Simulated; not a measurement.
Records of electronic-structure calculations.

### Cl-SnSn-Cl chair monolayer in a perpendicular field

The cell holds 4 atoms: 2 Cl and 2 Sn. Its edges and angles: a = 4.857 Å, b = 4.857 Å, c = 23.426 Å, α = 90.0°, β = 90.0°, γ = 120.0°. Vacuum lies along c.

```xyz
4
Lattice="4.8570 0.0000 0.0000 -2.4285 4.2063 0.0000 0.0000 0.0000 23.4264" Properties=species:S:1:pos:R:3
Cl    2.4285    1.4021    9.0000
Sn    2.4285    1.4021   11.3709
Sn    0.0000    2.8042   12.0555
Cl    0.0000    2.8042   14.4264
```

| Item | Value |
| --- | --- |
| method | plane-wave DFT, PBE-D3(BJ), built-in PAW (and 1 further level or step) |
| program | unnamed code |
| settings of one run | cutoff 420 eV, 12×12×1 k-mesh, smearing width 0.02585 eV, 1 layers, stack Cl-SnSn-Cl chair monolayer |
| cost | 4 runs, 86 s in all on 2 threads of AMD EPYC 9R14 (Zen 4), shared host (the runs of this entry) |
| notes | The program’s warnings: xc potential rough in thin density. Spin-orbit coupling is left out, which matters for the bands of elements this heavy. |
| gap without field | none |
| work function, upper face | 6.40 eV |
| equivalent conductor thickness, atoms held | 5.61 Å |

The induced dipole equals that of a perfect conductor 5.61 Å thick, while the outer atoms lie 5.43 Å apart. There is no gap over 0.03 eV, with or without the field.

[Logs are printed without paths, hosts, clocks, repeated set-up lines and the standing remarks that a program may print on its own settings, such as how far it seeks lower states.]

[Hosts, paths, dates, database ids (printed as entryN), source tags and the programs' standing remarks are cut or masked in the printed files.]

[Maps of the electrostatic potential energy from the program leave out the sawtooth potential of an applied field or a dipole correction, so their vacuum need not be flat; planar profiles and work functions include it.]
